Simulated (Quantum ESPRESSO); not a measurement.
# CsBr (caesium chloride type): gap and tunnelling decay against the lattice constant, part 2 of 4

Aim: the equilibrium lattice constant of CsBr (caesium chloride type), and how gap and tunnelling decay along [001] change around it.

Quantum ESPRESSO 7.5; plane-wave DFT, PBE, GBRV ultrasoft pseudopotentials.

So far: Set-up; Ground state, a = 4.056 Å.

The structure was built from a prototype and need not be the compound's stable phase.

## Step 3: Complex bands with pwcond.x, a = 4.056 Å

Level of this step: complex band structure by pwcond; plane-wave DFT, PBE, GBRV ultrasoft pseudopotentials (Quantum ESPRESSO).

ikind = 0 solves one period of the crystal for all kz, real and complex, at each energy and k across. ewind and epsproj trim the two-dimensional plane-wave basis; nz1 sets the subslabs.

Input file a0.cbs.in:

```
&inputcond
  outdir = './out'
  prefixl = 'a0.scf'
  band_file = 'a0.cbs'
  ikind = 0
  ewind = 4.0
  epsproj = 1e-05
  nz1 = 7
  energy0 = 6.5
  denergy = -0.25
/
3
  0.00000000 0.00000000 1.00000000
  0.50000000 0.00000000 1.00000000
  0.50000000 0.50000000 1.00000000
31
```

Launch:

```sh
> OMP_NUM_THREADS=1 mpirun -n 2 pwcond.x -in a0.cbs.in > a0.cbs.out
```

Output:

```text
[banner, memory and clock lines left out]
Program PWCOND v.7.5 starts

          URL

     ./out/a0.scf.save/

     IMPORTANT: XC functional enforced from input :
     Exchange-correlation= PBE
                           (   1   4   3   4   0   0   0)
     Any further DFT definition will be discarded
     Please, verify this is what you really want

     Reading collected, re-writing distributed wavefunctions

===== INPUT FILE containing the left lead =====

     GEOMETRY:

     lattice parameter (alat)  =       7.6647  a.u.
     the volume                =     450.2881 (a.u.)^3
     the cross section         =      58.7481 (a.u.)^2
     l of the unit cell        =       1.0000 (alat)
     number of atoms/cell      =            2
     number of atomic types    =            2

     crystal axes: (cart. coord. in units of alat)
               a(1) = (  1.0000  0.0000  0.0000 )
               a(2) = (  0.0000  1.0000  0.0000 )
               a(3) = (  0.0000  0.0000  1.0000 )

   Cartesian axes

     site n.     atom                  positions (alat units)
          1        Cs     tau(  1)=(  0.0000  0.0000  1.0000  )
          2        Br     tau(  2)=(  0.5000  0.5000  0.5000  )

     nr1s                      =           32
     nr2s                      =           32
     nr3s                      =           32
     nr1sx                     =           32
     nr2sx                     =           32
     nr3sx                     =           32
     nr1                       =           36
     nr2                       =           36
     nr3                       =           36
     nr1x                      =           36
     nr2x                      =           36
     nr3x                      =           36

 _______________________________
  Radii of nonlocal spheres:

     type       ibeta     ang. mom.          radius (alat units)
       Cs         1         0                    0.3022
       Cs         2         0                    0.3022
       Cs         3         1                    0.3022
       Cs         4         1                    0.3022
       Cs         5         2                    0.3022
       Cs         6         2                    0.3022
       Br         1         0                    0.2624
       Br         2         0                    0.2624
       Br         3         1                    0.2624
       Br         4         1                    0.2624
       Br         5         2                    0.2624
       Br         6         2                    0.2624
----- General information -----

----- Complex band structure calculation -----

     nrx                       =           32
     nry                       =           32
     nz1                       =            7

     energy0               =         6.5E+00
     denergy               =        -2.5E-01
     nenergy               =         31
     ecut2d                =         4.0E+01
     ewind                 =         4.0E+00
     epsproj               =         1.0E-05

     number of k_|| points=    3
                       cryst. coord.
        k(    1) = (   0.0000000   0.0000000), wk =   0.3333333
        k(    2) = (   0.5000000   0.0000000), wk =   0.3333333
        k(    3) = (   0.5000000   0.5000000), wk =   0.3333333
----- Information about left lead -----

     nocros                   =           18
     noins                    =           18
     norb                     =           54
     norbf                    =           54
     nrz                      =           32

      iorb      type   ibeta   ang. mom.   m       position (alat)
        1        1       1        0        1   taunew(   1)=(  0.0000  0.0000  0.0000)
        2        1       2        0        1   taunew(   2)=(  0.0000  0.0000  0.0000)
        3        1       3        1        1   taunew(   3)=(  0.0000  0.0000  0.0000)
        4        1       3        1        2   taunew(   4)=(  0.0000  0.0000  0.0000)
        5        1       3        1        3   taunew(   5)=(  0.0000  0.0000  0.0000)
        6        1       4        1        1   taunew(   6)=(  0.0000  0.0000  0.0000)
        7        1       4        1        2   taunew(   7)=(  0.0000  0.0000  0.0000)
        8        1       4        1        3   taunew(   8)=(  0.0000  0.0000  0.0000)
        9        1       5        2        1   taunew(   9)=(  0.0000  0.0000  0.0000)
       10        1       5        2        2   taunew(  10)=(  0.0000  0.0000  0.0000)
       11        1       5        2        3   taunew(  11)=(  0.0000  0.0000  0.0000)
       12        1       5        2        4   taunew(  12)=(  0.0000  0.0000  0.0000)
       13        1       5        2        5   taunew(  13)=(  0.0000  0.0000  0.0000)
       14        1       6        2        1   taunew(  14)=(  0.0000  0.0000  0.0000)
       15        1       6        2        2   taunew(  15)=(  0.0000  0.0000  0.0000)
       16        1       6        2        3   taunew(  16)=(  0.0000  0.0000  0.0000)
       17        1       6        2        4   taunew(  17)=(  0.0000  0.0000  0.0000)
       18        1       6        2        5   taunew(  18)=(  0.0000  0.0000  0.0000)
       19        2       1        0        1   taunew(  19)=(  0.5000  0.5000  0.5000)
       20        2       2        0        1   taunew(  20)=(  0.5000  0.5000  0.5000)
       21        2       3        1        1   taunew(  21)=(  0.5000  0.5000  0.5000)
       22        2       3        1        2   taunew(  22)=(  0.5000  0.5000  0.5000)
       23        2       3        1        3   taunew(  23)=(  0.5000  0.5000  0.5000)
       24        2       4        1        1   taunew(  24)=(  0.5000  0.5000  0.5000)
       25        2       4        1        2   taunew(  25)=(  0.5000  0.5000  0.5000)
       26        2       4        1        3   taunew(  26)=(  0.5000  0.5000  0.5000)
       27        2       5        2        1   taunew(  27)=(  0.5000  0.5000  0.5000)
       28        2       5        2        2   taunew(  28)=(  0.5000  0.5000  0.5000)
       29        2       5        2        3   taunew(  29)=(  0.5000  0.5000  0.5000)
       30        2       5        2        4   taunew(  30)=(  0.5000  0.5000  0.5000)
       31        2       5        2        5   taunew(  31)=(  0.5000  0.5000  0.5000)
       32        2       6        2        1   taunew(  32)=(  0.5000  0.5000  0.5000)
       33        2       6        2        2   taunew(  33)=(  0.5000  0.5000  0.5000)
       34        2       6        2        3   taunew(  34)=(  0.5000  0.5000  0.5000)
       35        2       6        2        4   taunew(  35)=(  0.5000  0.5000  0.5000)
       36        2       6        2        5   taunew(  36)=(  0.5000  0.5000  0.5000)
       37        1       1        0        1   taunew(  37)=(  0.0000  0.0000  1.0000)
       38        1       2        0        1   taunew(  38)=(  0.0000  0.0000  1.0000)
       39        1       3        1        1   taunew(  39)=(  0.0000  0.0000  1.0000)
       40        1       3        1        2   taunew(  40)=(  0.0000  0.0000  1.0000)
       41        1       3        1        3   taunew(  41)=(  0.0000  0.0000  1.0000)
       42        1       4        1        1   taunew(  42)=(  0.0000  0.0000  1.0000)
       43        1       4        1        2   taunew(  43)=(  0.0000  0.0000  1.0000)
       44        1       4        1        3   taunew(  44)=(  0.0000  0.0000  1.0000)
       45        1       5        2        1   taunew(  45)=(  0.0000  0.0000  1.0000)
       46        1       5        2        2   taunew(  46)=(  0.0000  0.0000  1.0000)
       47        1       5        2        3   taunew(  47)=(  0.0000  0.0000  1.0000)
       48        1       5        2        4   taunew(  48)=(  0.0000  0.0000  1.0000)
       49        1       5        2        5   taunew(  49)=(  0.0000  0.0000  1.0000)
       50        1       6        2        1   taunew(  50)=(  0.0000  0.0000  1.0000)
       51        1       6        2        2   taunew(  51)=(  0.0000  0.0000  1.0000)
       52        1       6        2        3   taunew(  52)=(  0.0000  0.0000  1.0000)
       53        1       6        2        4   taunew(  53)=(  0.0000  0.0000  1.0000)
       54        1       6        2        5   taunew(  54)=(  0.0000  0.0000  1.0000)
    k slab    z(k)  z(k+1)     crossing(iorb=1,norb)
    1   0.0000 0.0312 0.0312   111111111111111111000000000000000000000000000000000000
    2   0.0312 0.0625 0.0312   111111111111111111000000000000000000000000000000000000
    3   0.0625 0.0938 0.0312   111111111111111111000000000000000000000000000000000000
    4   0.0938 0.1250 0.0312   111111111111111111000000000000000000000000000000000000
    5   0.1250 0.1562 0.0312   111111111111111111000000000000000000000000000000000000
    6   0.1562 0.1875 0.0312   111111111111111111000000000000000000000000000000000000
    7   0.1875 0.2188 0.0312   111111111111111111000000000000000000000000000000000000
    8   0.2188 0.2500 0.0312   111111111111111111111111111111111111000000000000000000
    9   0.2500 0.2812 0.0312   111111111111111111111111111111111111000000000000000000
   10   0.2812 0.3125 0.0312   111111111111111111111111111111111111000000000000000000
   11   0.3125 0.3438 0.0312   000000000000000000111111111111111111000000000000000000
   12   0.3438 0.3750 0.0312   000000000000000000111111111111111111000000000000000000
   13   0.3750 0.4062 0.0312   000000000000000000111111111111111111000000000000000000
   14   0.4062 0.4375 0.0312   000000000000000000111111111111111111000000000000000000
   15   0.4375 0.4688 0.0312   000000000000000000111111111111111111000000000000000000
   16   0.4688 0.5000 0.0312   000000000000000000111111111111111111000000000000000000
   17   0.5000 0.5312 0.0312   000000000000000000111111111111111111000000000000000000
   18   0.5312 0.5625 0.0312   000000000000000000111111111111111111000000000000000000
   19   0.5625 0.5938 0.0312   000000000000000000111111111111111111000000000000000000
   20   0.5938 0.6250 0.0312   000000000000000000111111111111111111000000000000000000
   21   0.6250 0.6562 0.0312   000000000000000000111111111111111111000000000000000000
   22   0.6562 0.6875 0.0312   000000000000000000111111111111111111000000000000000000
   23   0.6875 0.7188 0.0312   000000000000000000111111111111111111111111111111111111
   24   0.7188 0.7500 0.0312   000000000000000000111111111111111111111111111111111111
   25   0.7500 0.7812 0.0312   000000000000000000111111111111111111111111111111111111
   26   0.7812 0.8125 0.0312   000000000000000000000000000000000000111111111111111111
   27   0.8125 0.8438 0.0312   000000000000000000000000000000000000111111111111111111
   28   0.8438 0.8750 0.0312   000000000000000000000000000000000000111111111111111111
   29   0.8750 0.9062 0.0312   000000000000000000000000000000000000111111111111111111
   30   0.9062 0.9375 0.0312   000000000000000000000000000000000000111111111111111111
   31   0.9375 0.9688 0.0312   000000000000000000000000000000000000111111111111111111
   32   0.9688 1.0000 0.0312   000000000000000000000000000000000000111111111111111111
 ngper, shell number =          185          28
 ngper, n2d =          185         116
---  E-Ef =    6.5000000  k =    0.0000000   0.0000000
---  ie =          1  ik =          1
 Nchannels of the left tip =            2
 Right moving states:
   k1(2pi/a)   k2(2pi/a)   E-Ef (eV)
   0.2219034   0.0000000   6.5000000
   0.2732751   0.0000000   6.5000000
 Left moving states:
   k1(2pi/a)   k2(2pi/a)   E-Ef (eV)
  -0.2219033   0.0000000   6.5000000
  -0.2732751   0.0000000   6.5000000

---  E-Ef =    6.2500000  k =    0.0000000   0.0000000
---  ie =          2  ik =          1
 Nchannels of the left tip =            2
 Right moving states:
   k1(2pi/a)   k2(2pi/a)   E-Ef (eV)
   0.1943409   0.0000000   6.2500000
   0.2509199   0.0000000   6.2500000
 Left moving states:
   k1(2pi/a)   k2(2pi/a)   E-Ef (eV)
  -0.1943408   0.0000000   6.2500000
  -0.2509200   0.0000000   6.2500000
[... further energies and points left out ...]
---  E-Ef =   -0.7500000  k =    0.5000000   0.5000000
---  ie =         30  ik =          3
 Nchannels of the left tip =            3
 Right moving states:
   k1(2pi/a)   k2(2pi/a)   E-Ef (eV)
  -0.1041829  -0.0000000  -0.7500000
  -0.1041829  -0.0000000  -0.7500000
  -0.1954586  -0.0000000  -0.7500000
 Left moving states:
   k1(2pi/a)   k2(2pi/a)   E-Ef (eV)
   0.1041829  -0.0000000  -0.7500000
   0.1041829  -0.0000000  -0.7500000
   0.1954586  -0.0000000  -0.7500000

---  E-Ef =   -1.0000000  k =    0.5000000   0.5000000
---  ie =         31  ik =          3
 Nchannels of the left tip =            3
 Right moving states:
   k1(2pi/a)   k2(2pi/a)   E-Ef (eV)
  -0.1965172  -0.0000000  -1.0000000
  -0.1965172  -0.0000000  -1.0000000
  -0.2463147  -0.0000000  -1.0000000
 Left moving states:
   k1(2pi/a)   k2(2pi/a)   E-Ef (eV)
   0.1965172  -0.0000000  -1.0000000
   0.1965172  -0.0000000  -1.0000000
   0.2463147  -0.0000000  -1.0000000

Note: The following floating-point exceptions are signalling: IEEE_UNDERFLOW_FLAG IEEE_DENORMAL
Note: The following floating-point exceptions are signalling: IEEE_UNDERFLOW_FLAG IEEE_DENORMAL
```

Elapsed: 80 s, on 2 MPI ranks of Intel Xeon Platinum 8259CL at 2.50GHz (Skylake/Cascade Lake), shared host; peak memory 0.17 GiB; 2.7 min of CPU time.

Numbers from this step:

| Quantity | Value |
| --- | --- |
| peak of the smallest κ at the zone centre | 0.311 Å⁻¹ |
| energy of the peak at the zone centre | 2.25 eV |
| peak of the smallest κ at (1/2, 0) | 0.511 Å⁻¹ |
| peak of the smallest κ at (1/2, 1/2) | 0.33 Å⁻¹ |

K across = (0, 0) in the cell's reciprocal vectors; values within 0.0025 1/Å of each other count once, columns are sorted by size at each energy, a dash where no further value was kept. Im kz of the slowest decaying states against energy, zero at the highest filled level of the SCF mesh:

```csv
energy (eV),decay 1 (Å⁻¹),decay 2 (Å⁻¹),decay 3 (Å⁻¹)
-1.00,0.489,0.565,1.28
-0.75,0.4,0.56,1.25
-0.50,0.236,0.553,1.22
-0.25,0.545,1.19,1.29
0.00,0.014,0.537,1.16
0.25,0.151,0.374,0.528
0.50,0.203,0.504,0.518
0.75,0.238,0.507,0.596
1.00,0.263,0.496,0.675
1.25,0.281,0.483,0.752
1.50,0.294,0.47,0.872
1.75,0.303,0.455,0.907
2.00,0.309,0.439,0.885
2.25,0.311,0.422,0.844
2.50,0.31,0.404,0.8
2.75,0.306,0.385,0.753
3.00,0.299,0.364,0.703
3.25,0.288,0.342,0.649
3.50,0.272,0.319,0.589
3.75,0.249,0.296,0.522
4.00,0.217,0.272,0.444
4.25,0.172,0.247,0.347
4.50,0.103,0.207,0.217
4.75,0.18,0.812,1.25
5.00,0.127,0.797,1.22
5.25,0.781,1.19,1.23
5.50,0.763,1.16,1.20
5.75,0.745,1.12,1.17
6.00,0.101,0.726,1.09
6.25,0.159,0.705,1.05
6.50,0.184,0.683,1.01
```

K across = (1/2, 0) in the cell's reciprocal vectors; values within 0.0025 1/Å of each other count once, columns are sorted by size at each energy, a dash where no further value was kept. The Im kz of the slowest decaying states by energy, zero at the highest filled level of the SCF mesh:

```csv
energy (eV),decay 1 (Å⁻¹),decay 2 (Å⁻¹),decay 3 (Å⁻¹)
-1.00,0.51,0.634,0.874
-0.75,0.396,0.511,0.845
-0.25,0.259,0.287,0.572
0.00,0.278,0.354,0.367
0.50,0.438,0.454,0.523
0.75,0.464,0.477,0.573
1.25,0.497,0.503,0.631
1.50,0.506,0.511,0.625
1.75,0.51,0.516,0.616
2.25,0.509,0.519,0.586
2.50,0.503,0.519,0.567
3.00,0.482,0.513,0.528
3.25,0.467,0.508,0.521
3.75,0.426,0.464,0.472
4.00,0.4,0.44,0.487
4.25,0.368,0.409,0.415
4.75,0.281,0.328,0.356
5.00,0.214,0.276,0.321
5.50,0.096,0.226,0.415
5.75,0.141,0.398,0.459
6.25,0.114,0.36,0.387
6.50,0.16,0.338,0.342
```

K across = (1/2, 1/2) in the cell's reciprocal vectors; values within 0.0025 1/Å of each other count once, columns are sorted by size at each energy, a dash where no further value was kept. The Im kz of the slowest decaying states by energy, zero at the highest filled level of the SCF mesh:

```csv
energy (eV),decay 1 (Å⁻¹),decay 2 (Å⁻¹),decay 3 (Å⁻¹)
-1.00,0.542,1.55,2.08
-0.75,0.54,1.53,2.06
-0.50,0.168,0.536,1.51
-0.25,0.272,0.531,1.49
0.00,0.11,0.337,0.526
0.25,0.187,0.384,0.52
0.50,0.231,0.421,0.513
0.75,0.262,0.45,0.505
1.00,0.285,0.475,0.496
1.25,0.301,0.486,0.495
1.50,0.314,0.476,0.512
1.75,0.322,0.464,0.527
2.00,0.327,0.452,0.538
2.25,0.33,0.438,0.548
2.50,0.33,0.424,0.556
2.75,0.327,0.408,0.562
3.00,0.323,0.391,0.566
3.25,0.316,0.372,0.568
3.50,0.307,0.351,0.569
3.75,0.295,0.329,0.569
4.00,0.281,0.303,0.566
4.25,0.264,0.275,0.562
4.50,0.242,0.556,1.03
4.75,0.202,0.217,0.548
5.00,0.151,0.184,0.538
5.25,0.064,0.141,0.524
5.50,0.066,0.507,0.908
5.75,0.486,0.878,1.50
6.00,0.46,0.85,1.47
6.25,0.426,0.821,1.45
6.50,0.384,0.795,1.42
```

## Step 4: Self-consistent run, a = 4.186 Å

Input file a1.scf.in:

```
&control
  prefix = 'a1.scf'
  outdir = './out'
  pseudo_dir = './pseudo'
  calculation = 'scf'
  tprnfor = .true.
/
&system
  ibrav = 0
  nat = 2
  ntyp = 2
  ecutwfc = 40
  ecutrho = 200
  occupations = 'fixed'
  nbnd = 12
/
&electrons
  conv_thr = 1e-09
  mixing_beta = 0.6
  electron_maxstep = 120
/
ATOMIC_SPECIES
  Cs  132.9055  cs_pbe_v1.uspp.F.UPF
  Br  79.9040  br_pbe_v1.4.uspp.F.UPF
CELL_PARAMETERS angstrom
  4.18600000000000 0.00000000000000 0.00000000000000
  0.00000000000000 4.18600000000000 0.00000000000000
  0.00000000000000 0.00000000000000 4.18600000000000
ATOMIC_POSITIONS crystal
  Cs  0.000000000000 0.000000000000 0.000000000000
  Br  0.500000000000 0.500000000000 0.500000000000
K_POINTS automatic
  6 6 6 0 0 0
```

Launch:

```sh
> OMP_NUM_THREADS=1 mpirun -n 2 pw.x -nk 2 -in a1.scf.in > a1.scf.out
```

Output:

```text
[banner, memory and clock lines left out]
Program PWSCF v.7.5 starts
[...]
Message from routine setup:
[...]
number of electrons       =        16.00
     number of Kohn-Sham states=           12
     kinetic-energy cutoff     =      40.0000  Ry
     charge density cutoff     =     200.0000  Ry
[...]
number of k points=    20
[...]
Dense  grid:    23703 G-vectors     FFT dimensions: (  36,  36,  36)
[...]
Starting wfcs are   17 randomized atomic wfcs
[...]
estimated scf accuracy    <       0.04820268 Ry
[...]
estimated scf accuracy    <       0.00511346 Ry
[...]
estimated scf accuracy    <       0.00034406 Ry
[...]
estimated scf accuracy    <       0.00001089 Ry
[...]
estimated scf accuracy    <       0.00000029 Ry
[...]
estimated scf accuracy    <          1.2E-09 Ry
[...]
highest occupied, lowest unoccupied level (ev):     3.7506    8.5588
!    total energy              =    -110.16728244 Ry
     estimated scf accuracy    <          1.3E-10 Ry
[...]
one-electron contribution =      -2.49533488 Ry
     hartree contribution      =       8.25213048 Ry
     xc contribution           =     -56.52215306 Ry
     ewald contribution        =     -59.40192499 Ry
     convergence has been achieved in   7 iterations
[...]
Total force =     0.000000     Total SCF correction =     0.000000
[...]
```

It took 5.4 s on 2 MPI ranks; peak memory 0.21 GiB; 10 s of CPU time.

Read from the output:

```
free energy                          : -1498.9022 eV
valence top, on the run's zero       : 3.751 eV
conduction bottom, on the run's zero : 8.559 eV
gap by band count                    : 4.808 eV
```

(Part 2 of 4 ends here.)

[Logs are printed without paths, hosts, clocks, repeated set-up lines and the standing remarks that a program may print on its own settings, such as how far it seeks lower states.]

[Hosts, paths, dates, database ids (printed as entryN), source tags and the programs' standing remarks are cut or masked in the printed files.]

[Maps of the electrostatic potential energy from the unnamed code leave out the sawtooth potential of an applied field or a dipole correction, so their vacuum need not be flat; planar profiles and work functions include it.]
